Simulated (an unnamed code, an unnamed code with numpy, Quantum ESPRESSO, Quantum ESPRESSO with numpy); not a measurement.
# Quantum ESPRESSO and the unnamed code on the carriers of CdH2 (invented, CdI2 type)

How far can the band-edge numbers of CdH2 (invented, CdI2 type) be trusted? Compute them twice, with different programs.

Main program and level: Quantum ESPRESSO 7.5 and the unnamed code; DFT PBE, scalar-relativistic, plane waves, SG15 norm-conserving pseudopotentials, in the first sound run; inputs show where later runs differ.

Report form: the programs' logs are mostly left out.

### 1. The structure

The structure is trigonal, space group P-3m1 (No. 164). The conventional cell has a = 3.170 Å, b = 3.170 Å, c = 5.156 Å, α = 90.00°, β = 90.00°, γ = 120.00°. Nearest to Cd lie 6 H at 2.09 Å. H has 3 Cd at 2.09 Å nearest. Farther neighbours are not listed.

### 2. Ground state, Quantum ESPRESSO

The self-consistent density of the unstrained cell, on which its band runs build.

Contents of scf.in:

```
 &control
    calculation='scf',
    prefix='x',
    outdir='./tmp',
    pseudo_dir='./pseudo',
    tprnfor=.true.,
    tstress=.true.,
 /
 &system
    ibrav=0,
    nat=3,
    ntyp=2,
    ecutwfc=60.0,
    occupations='fixed',
    nbnd=13,
 /
 &electrons
    conv_thr=1.0d-12,
    mixing_beta=0.7,
    electron_maxstep=100,
 /
ATOMIC_SPECIES
 Cd    112.4140  Cd.upf
 H       1.0080  H.upf
CELL_PARAMETERS angstrom
     3.169670941    0.000000000    0.000000000
    -1.584835470    2.745015557    0.000000000
     0.000000000    0.000000000    5.156278578
ATOMIC_POSITIONS crystal
 Cd     0.000000000   0.000000000   0.000000000
 H      0.333333333   0.666666667   0.197676118
 H      0.666666667   0.333333333   0.802323882
K_POINTS automatic
 9 9 4 0 0 0
```

The run is started by

```bash
$ OMP_NUM_THREADS=1 mpirun -n 4 pw.x -nk 4 -in scf.in > scf.out
```

A gap read on the k-mesh alone can miss the band edges.

This step gave:

| Quantity | Value |
| --- | --- |
| free energy | -4260.1464 eV |
| energy per atom | -1420.0488 eV |
| volume per atom | 14.95 Å³ |
| pressure | -0.07233 GPa |
| gap on the ground-state mesh | 1.635 eV |

At this level the gap is 1.63 eV on the k-mesh of the self-consistent run, which can miss the band edges.

### 3. Bands over the whole zone, Quantum ESPRESSO

A mesh of 18×18×8 points at fixed density shows where the extrema lie and feeds the interpolation.

nscf.in, as its differences from scf.in of step 2:

```diff
@@ -1,3 +1,4 @@
  &control
-    calculation='scf',
+  verbosity = 'high'
+    calculation='nscf',
     prefix='x',
@@ -5,6 +6,5 @@
     pseudo_dir='./pseudo',
-    tprnfor=.true.,
-    tstress=.true.,
  /
  &system
+  nbnd = 20
     ibrav=0,
@@ -14,5 +14,6 @@
     occupations='fixed',
-    nbnd=13,
  /
  &electrons
+  diago_full_acc = .true.
+  diago_thr_init = 1.0d-9
     conv_thr=1.0d-12,
@@ -33,2 +34,2 @@
 K_POINTS automatic
- 9 9 4 0 0 0
+ 18 18 8 0 0 0
```

The run is started by

```bash
$ OMP_NUM_THREADS=1 mpirun -n 4 pw.x -nk 4 -in nscf.in > nscf.out
```

This step gave:

* gap on the band mesh: 1.635 eV

### 4. Effective masses, Quantum ESPRESSO

Central differences along 13 directions give the curvature at each extremum. Two step lengths are used, which the caption names.

bands.in, as its differences from nscf.in of step 3:

```diff
@@ -2,3 +2,3 @@
   verbosity = 'high'
-    calculation='nscf',
+    calculation='bands',
     prefix='x',
@@ -33,3 +33,12 @@
  H      0.666666667   0.333333333   0.802323882
-K_POINTS automatic
- 18 18 8 0 0 0
+K_POINTS crystal
+ 106
+   0.333333333  0.333333333  0.000000000 1
+   0.353512085  0.323243957  0.000000000 1
+   0.333333333  0.350808645  0.000000000 1
+   0.333333333  0.333333333  0.032825889 1
+   0.347601866  0.338555979  0.000000000 1
+   0.347601866  0.313842156  0.000000000 1
+   0.347601866  0.326199067  0.023211409 1
+   0.347601866  0.326199067 -0.023211409 1
+      [... 98 more points cut here ...]
```

The run is started by

```bash
$ OMP_NUM_THREADS=1 mpirun -n 4 pw.x -nk 4 -in bands.in > bands.out
```

This step gave:

```yaml
gap: 1.601 eV
least_direct_gap_at_the_extrema: 2.835 eV
```

Principal masses from central differences at 0.008 and 0.03 1/Å; none where several bands meet, where no mass tensor could be fitted or where the gap at the point is too small for a parabola; 0.04 and 0.08 1/Å away from Γ, extrapolated to zero step, since the plane-wave count jumps with k. Band extrema:

| band | point | k1 | k2 | k3 | valleys in the zone | degeneracy | E - E_VBM (eV) | direct gap there (eV) | m1 (m_e) | m2 (m_e) | m3 (m_e) | DOS mass of one valley (m_e) | conductivity mass (m_e) | non-parabolicity (1/eV) |
| --- | --- | --- | --- | --- | --- | --- | --- | --- | --- | --- | --- | --- | --- | --- |
| conduction | K | 0.3333 | 0.3333 | 0 | 2 | 1 | 1.601 | 2.835 | 0.224 | 0.224 | 2.37 | 0.493 | 0.321 | - |
| valence | Γ-K 0.71 | 0.2363 | 0.2363 | 0 | 6 | 1 | 0 | 3.29 | 0.353 | 0.651 | 2.18 | 0.794 | 0.621 | - |

Cartesian directions of the cell. Directional masses, by row:

| band | point | branch from the edge | offset from the edge (eV) | m along 100 (m_e) | m along 010 (m_e) | m along 001 (m_e) | m along 110 (m_e) | m along 101 (m_e) | m along 011 (m_e) | m along 111 (m_e) |
| --- | --- | --- | --- | --- | --- | --- | --- | --- | --- | --- |
| conduction | K | 1 | 0 | 0.224 | 0.224 | 2.38 | 0.224 | 0.41 | 0.41 | 0.321 |
| valence | Γ-K 0.71 | 1 | 0 | 0.544 | 0.4 | 2.05 | 0.365 | 0.991 | 0.63 | 0.513 |

The refined gap is 1.601 eV, 33 meV under the value on the ground-state mesh, which misses an extremum.

### 5. Transport from the interpolated bands, Quantum ESPRESSO

Boltzmann transport with one relaxation time: doping only moves the chemical potential, and τ drops out of the Seebeck and Hall coefficients.

This step: DFT PBE, scalar-relativistic, plane waves, SG15 norm-conserving pseudopotentials (Quantum ESPRESSO with numpy post-processing).

Numbers from this step:

| Quantity | Value |
| --- | --- |
| hole density-of-states mass at 300 K | 2.76 m_e, all valleys |
| electron density-of-states mass at 300 K | 0.793 m_e, all valleys; rough where light |
| gap used | 1.601 eV |

Mean of the diagonal. The Seebeck coefficient by n-type doping:

| n-type doping (cm^-3) | 300 K (μV/K) | 600 K (μV/K) | 900 K (μV/K) |
| --- | --- | --- | --- |
| 1.0e17 | -662 | -752 | -791 |
| 1.0e18 | -464 | -554 | -605 |
| 3.0e18 | -370 | -460 | -511 |
| 1.0e19 | -269 | -357 | -408 |
| 3.0e19 | - | -265 | -315 |
| 1.0e20 | - | -171 | -216 |
| 3.0e20 | -53.7 | -98.5 | -133 |
| 1.0e21 | -17.9 | -36 | -54.5 |

Mean of the diagonal. Table of Seebeck coefficient by p-type doping:

| p-type doping (cm^-3) | 300 K (μV/K) | 600 K (μV/K) | 900 K (μV/K) |
| --- | --- | --- | --- |
| 1.0e17 | 825 | 926 | 956 |
| 1.0e18 | 626 | 728 | 788 |
| 3.0e18 | 532 | 633 | 693 |
| 1.0e19 | 429 | 529 | 590 |
| 3.0e19 | 336 | 435 | 495 |
| 1.0e20 | 237 | 334 | 393 |
| 3.0e20 | 155 | 244 | 301 |
| 1.0e21 | 87.2 | 158 | 206 |

Settings: bands on 18×18×8 points, 1515 star functions (5 a point), sums on 90×90×48; no shift of the gap.

### 6. Deformation potentials, Quantum ESPRESSO

Levels of different cells share no zero. Differences between bands need none; single edges are taken against the potential at the nuclei and a deep semicore band.

Numbers from this step:

```yaml
modulus_for_uniform_scaling_voigt: 24.9 GPa
conduction_volume_potential: -3.585 eV, from the deepest semicore band
valence_volume_potential: -1.323 eV, from the deepest semicore band
longitudinal_constants: 67.1, 67.1, 2 GPa, along x, y and z of the run's Cartesian frame, ions relaxed
effective_acoustic_potentials: 4.27, 2.13 eV, electrons and holes, as the scattering model takes them: the volume part, with a shear part where a uniaxial potential or b and d were obtained; below cubic symmetry the r.m.s. over the strain directions that were run, each counted once
bulk_modulus: 1.9 GPa
volume_deformation_potential_of_the_gap: -2.263 eV, dE_gap/dlnV
```

Central differences at +-0.01; hydro per unit volume strain; mean over a degenerate set; potential at the nuclei: smooth potential under a Gaussian of 0.2 Å, mean over atoms; neither reference gives absolute potentials. Deformation, by row:

| strain | band | point | kx (Å⁻¹) | ky (Å⁻¹) | kz (Å⁻¹) | dE/d(strain), from the electrostatic potential at the nuclei (eV) | the same from the deepest semicore band (eV) | lowest branch less the mean (eV) | highest branch less the mean (eV) |
| --- | --- | --- | --- | --- | --- | --- | --- | --- | --- |
| hydro | conduction | K | 0.661 | 1.144 | 0 | -3.755 | -3.585 | - | - |
| hydro | valence | Γ-K 0.71 | -0.937 | 0 | 0 | -1.492 | -1.323 | - | - |
| xx | conduction | K | 0.661 | 1.144 | 0 | -6.182 | -5.941 | - | - |
| xx | valence | Γ-K 0.71 | -0.937 | 0 | 0 | -5.245 | -5.004 | - | - |
| xx | valence | Γ-K 0.71 | -0.468 | -0.811 | 0 | -0.085 | 0.156 | - | - |
| zz | conduction | K | 0.661 | 1.144 | 0 | 1.1 | 1.116 | - | - |
| zz | valence | Γ-K 0.71 | -0.937 | 0 | 0 | -0.861 | -0.845 | - | - |

One per cent more volume, by uniform scaling, moves the gap of 1.60 eV by -23 meV.

### 7. Zone-centre phonons and dielectric response, Quantum ESPRESSO

Polar scattering is set by the two dielectric constants and the longitudinal optical modes, which linear response at the zone centre gives.

This step: DFT PBE, scalar-relativistic, plane waves, SG15 norm-conserving pseudopotentials (Quantum ESPRESSO 7.5).

Contents of ph.in:

```
phonons
 &inputph
    prefix='x',
    outdir='./tmp',
    fildyn='g.dyn',
    tr2_ph=1.0d-16,
    epsil=.true.,
 /
0.000000000 0.000000000 0.000000000
```

scf.in is that of step 2.

The run is started by

```bash
$ OMP_NUM_THREADS=1 mpirun -n 4 ph.x -nk 4 -in ph.in > ph.out
```

ε∞:

```
7.51 0.00 0.00
0.00 7.51 0.00
0.00 0.00 2.64
```

Born charge (rows field, columns displacement), before the sum rule (e), principal values of the symmetric part by kind of site:

| atom | atoms with these values | low | middle | high | mean |
| --- | --- | --- | --- | --- | --- |
| Cd1 | 1 | 0.72 | 2.74 | 2.74 | 2.07 |
| H2 | 2 | -1.37 | -1.37 | -0.36 | -1.03 |

In full for Cd1:

```
2.74 0.00 0.00
0.00 2.74 0.00
0.00 0.00 0.72
```

Normalised displacements of the dynamical-matrix file; no sum rule. The modes at Γ (shares of kinetic energy by element, %) (negative means imaginary):

| mode | frequency (cm⁻¹) | symmetry | Cd % | H % |
| --- | --- | --- | --- | --- |
| 1 | -5.1 | E_u L_3' I | 98 | 2 |
| 2 | -5.1 | E_u L_3' I | 98 | 2 |
| 3 | 3.5 | A_2u L_2' I | 98 | 2 |
| 4 | 290.0 | E_u L_3' I | 2 | 98 |
| 5 | 290.0 | E_u L_3' I | 2 | 98 |
| 6 | 765.4 | A_2u L_2' I | 2 | 98 |
| 7 | 822.2 | E_g L_3 R | 0 | 100 |
| 8 | 822.2 | E_g L_3 R | 0 | 100 |
| 9 | 962.6 | A_1g L_1 R | 0 | 100 |

Displacements in mode 4 (290.0 cm⁻¹), the largest set to 1:
```
Cd1 -0.01 -0.02  0.00
H2   0.44  1.00  0.00
H3   0.44  1.00  0.00
```

Displacements in mode 9 (962.6 cm⁻¹), the largest set to 1:
```
Cd1  0.00  0.00  0.00
H2   0.00  0.00 -1.00
H3   0.00  0.00  1.00
```

The principal values of the ε∞ are 2.64, 7.51 and 7.51. Mean Born charge (rows field, columns displacement), before the sum rule: Cd1 2.07, H2 -1.03 e.

### 8. Modes, infrared intensities and the static constant, Quantum ESPRESSO

The dynamical matrix is diagonalised with the sum rule, and the modes' dipoles give the ionic part of the static constant.

Contents of dynmat.in:

```
 &input
    fildyn='g.dyn',
    asr='simple',
    fileig='dynmat.eig',
    lperm=.true.,
 /
```

The run is started by

```bash
$ dynmat.x -in dynmat.in > dynmat.out
```

Unit eigenvectors of the mass-weighted matrix after the sum rule; no LO-TO term. Modes at Γ, with each element's share of the kinetic energy:

| mode | frequency (cm⁻¹) | symmetry | Cd % | H % |
| --- | --- | --- | --- | --- |
| 1 | 0.0 | E_u L_3' I | 98 | 2 |
| 2 | 0.0 | E_u L_3' I | 98 | 2 |
| 3 | 0.0 | A_2u L_2' I | 98 | 2 |
| 4 | 291.4 | E_u L_3' I | 2 | 98 |
| 5 | 291.4 | E_u L_3' I | 2 | 98 |
| 6 | 765.4 | A_2u L_2' I | 2 | 98 |
| 7 | 822.7 | E_g L_3 R | 0 | 100 |
| 8 | 822.7 | E_g L_3 R | 0 | 100 |
| 9 | 962.6 | A_1g L_1 R | 0 | 100 |

Each mode apart, no LO-TO term. Infrared lines, with heights relative to the strongest:

| position (cm⁻¹) | lines merged | label | IR intensity, relative |
| --- | --- | --- | --- |
| 291 | 2 | E_u L_3' I | 100 |
| 765 | 1 | A_2u L_2' I | 3.5 |
| 823 | 2 | E_g L_3 R | 0.0 |
| 963 | 1 | A_1g L_1 R | 0.0 |

ε₀ (ions relaxed, fixed cell):

```
56.30  0.00  0.00
 0.00 56.30  0.00
 0.00  0.00  3.14
```

The highest mode in this list at Γ, 962.6 cm⁻¹, is mostly motion of H (100 % of the kinetic energy). The strongest infrared line lies at 291 cm⁻¹ (E_u L_3' I).

### 9. Bands over the whole zone, the unnamed code

This step: DFT PBE, scalar-relativistic, plane waves, PAW; PAW set soft_1 (unnamed code).

Contents of input.yaml:

```yaml
crystal:
  lattice:
    - [3.1696709413, -3.0e-10, 0.0]
    - [-1.5848354704, 2.7450155569, 0.0]
    - [0.0, 0.0, 5.156278578]
  atoms:
    - { symbol: Cd, position: [0.0, 0.0, 0.0] }
    - { symbol: H, position: [0.3333333333, 0.6666666667, 0.197130515] }
    - { symbol: H, position: [0.6666666667, 0.3333333333, 0.802869485] }
kpoints:
  mp_grid: { grid: [9, 9, 6] }
  band_path:
    path:
      - [[0.0, 0.0, 0.0], [0.5, 0.0, 0.0], [0.33333333, 0.33333333, 0.0], [0.0, 0.0, 0.0], [0.0, 0.0, 0.5], [0.5, 0.0, 0.5], [0.33333333, 0.33333333, 0.5], [0.0, 0.0, 0.5]]
      - [[0.5, 0.0, 0.5], [0.5, 0.0, 0.0]]
      - [[0.33333333, 0.33333333, 0.5], [0.33333333, 0.33333333, 0.0]]
    npoints: 8
hamiltonian:
  xc: pbe
  pseudopotentials: { kind: paw, paw: { folder: soft_1 } }
scf:
  occupations: { method: gaussian, width: 0.01 }
  n_extra_bands: 9
output:
  eigenvalues: true
  boltztrap: { nscf_kmesh: [18, 18, 8] }
checkpoint:
  read: start.run
  write: ck
  compress: false
  write_wavefunctions: false
  write_every: 100000
```

The run is started by

```bash
$ dft run input.yaml --threads 4 --pin off --max-ram 9216MiB --backend cpu --events-out ev --progress --plain --runs-dir out
```

Run time: 2.3 s. Hardware: 4 threads; peak memory 0.35 GiB.

Numbers from this step:

| Item | Value |
| --- | --- |
| free energy | -8285.0644 eV |
| energy per atom | -2761.6881 eV |
| volume per atom | 14.95 Å³/atom |
| gap on the ground-state mesh | 1.633 eV |
| direct gap on the ground-state mesh | 2.836 eV |

The electronic bands at the labelled points (eV, zero at the Fermi level of the run; v1 is the highest filled band, c1 the lowest empty one):

| point | v2 | v1 | c1 | c2 | c3 | c4 |
| --- | --- | --- | --- | --- | --- | --- |
| Γ | -7.59 | -3.26 | 3.88 | 8.96 | 9.90 | 13.68 |
| halfway | -6.82 | -1.79 | 4.81 | 5.13 | 7.39 | 10.11 |
| M | -4.31 | -1.74 | 2.85 | 4.04 | 7.79 | 8.27 |
| halfway | -3.58 | -1.60 | 2.12 | 4.62 | 6.37 | 8.05 |
| K | -2.02 | -2.02 | 0.82 | 5.96 | 5.96 | 6.51 |
| halfway | -6.39 | -1.43 | 4.74 | 5.41 | 5.71 | 9.19 |
| Γ | -7.59 | -3.26 | 3.88 | 8.96 | 9.90 | 13.68 |
| halfway | -7.49 | -3.66 | 4.83 | 8.61 | 10.17 | 13.80 |
| A | -7.37 | -4.03 | 6.16 | 7.85 | 10.89 | 12.37 |
| halfway | -6.61 | -2.49 | 4.75 | 6.23 | 8.96 | 10.35 |
| L | -4.18 | -1.59 | 2.28 | 2.89 | 8.47 | 9.48 |
| halfway | -3.45 | -1.48 | 1.99 | 3.44 | 5.70 | 7.79 |
| H | -1.92 | -1.92 | 1.10 | 4.97 | 4.97 | 4.99 |
| halfway | -6.19 | -2.09 | 4.90 | 4.96 | 8.00 | 9.87 |
| A | -7.37 | -4.03 | 6.16 | 7.85 | 10.89 | 12.37 |
| jump to L | -4.18 | -1.59 | 2.28 | 2.89 | 8.47 | 9.48 |
| halfway | -4.25 | -1.67 | 2.53 | 3.42 | 8.37 | 8.45 |
| M | -4.31 | -1.74 | 2.85 | 4.04 | 7.79 | 8.27 |
| jump to H | -1.92 | -1.92 | 1.10 | 4.97 | 4.97 | 4.99 |
| halfway | -1.97 | -1.97 | 0.95 | 5.39 | 5.39 | 5.66 |
| K | -2.02 | -2.02 | 0.82 | 5.96 | 5.96 | 6.51 |

The path shows an indirect gap of 1.63 eV (valence top between K and Γ, conduction bottom at K). The least direct gap is 2.47 eV.

### 10. Effective masses, the unnamed code

input.yaml, the sections that differ from step 9:

```yaml
kpoints:
  mp_grid: { grid: [9, 9, 6] }
output:
  eigenvalues: true
  eigenstates:
    kpoints:
      - [0.333333333, 0.333333333, 0.0]
      - [0.337369084, 0.331315458, 0.0]
      - [0.333333333, 0.336828396, 0.0]
      - [0.333333333, 0.333333333, 0.006565178]
      - [0.33618704, 0.334377862, 0.0]
      - [0.33618704, 0.329435098, 0.0]
      - [0.33618704, 0.33190648, 0.004642282]
      - [0.33618704, 0.33190648, -0.004642282]
      [... 98 more points cut here ...]
# crystal, hamiltonian, scf, checkpoint: as in step 9
```

Wall time 1.3 s (4 threads); peak memory 0.31 GiB; 4.4 s of CPU time.

Numbers from this step:

| Quantity | Value |
| --- | --- |
| gap | 1.600 eV |
| least direct gap at the extrema | 2.836 eV |

Principal masses from central differences at 0.008 and 0.03 1/Å; none where several bands meet, where no mass tensor could be fitted or where the gap at the point is too small for a parabola. Band extrema:

| band | point | k1 | k2 | k3 | valleys in the zone | degeneracy | E - E_VBM (eV) | direct gap there (eV) | m1 (m_e) | m2 (m_e) | m3 (m_e) | DOS mass of one valley (m_e) | conductivity mass (m_e) | non-parabolicity (1/eV) |
| --- | --- | --- | --- | --- | --- | --- | --- | --- | --- | --- | --- | --- | --- | --- |
| conduction | K | 0.3333 | 0.3333 | 0 | 2 | 1 | 1.6 | 2.836 | 0.225 | 0.225 | 2.38 | 0.493 | 0.322 | - |
| valence | Γ-K 0.71 | 0.2363 | 0.2363 | 0 | 6 | 1 | 0 | 3.286 | 0.351 | 0.649 | 2.17 | 0.791 | 0.618 | - |

Cartesian directions of the cell. Directional masses, by row:

| band | point | branch from the edge | offset from the edge (eV) | m along 100 (m_e) | m along 010 (m_e) | m along 001 (m_e) | m along 110 (m_e) | m along 101 (m_e) | m along 011 (m_e) | m along 111 (m_e) |
| --- | --- | --- | --- | --- | --- | --- | --- | --- | --- | --- |
| conduction | K | 1 | 0 | 0.225 | 0.225 | 2.38 | 0.225 | 0.411 | 0.411 | 0.322 |
| valence | Γ-K 0.71 | 1 | 0 | 0.54 | 0.397 | 2.02 | 0.362 | 0.99 | 0.628 | 0.51 |

The refined gap is 1.600 eV, 33 meV under the value on the ground-state mesh, which misses an extremum.

### 11. Transport from the interpolated bands, the unnamed code

This step: DFT PBE, scalar-relativistic, plane waves, PAW; PAW set soft_1 (unnamed code with numpy post-processing).

Numbers from this step:

```
electron density-of-states mass at 300 K : 0.798 m_e, all valleys; rough where light
gap used                                 : 1.600 eV
```

(Continued in part 2 of 2.)

[Launcher and loader lines and one remark on files are left out of these logs.]

[Logs are printed without paths, hosts, clocks, repeated set-up lines and the standing remarks that a program may print on its own settings, such as how far it seeks lower states.]

[Hosts, paths, dates, database ids (printed as entryN), source tags and the programs' standing remarks are cut or masked in the printed files.]
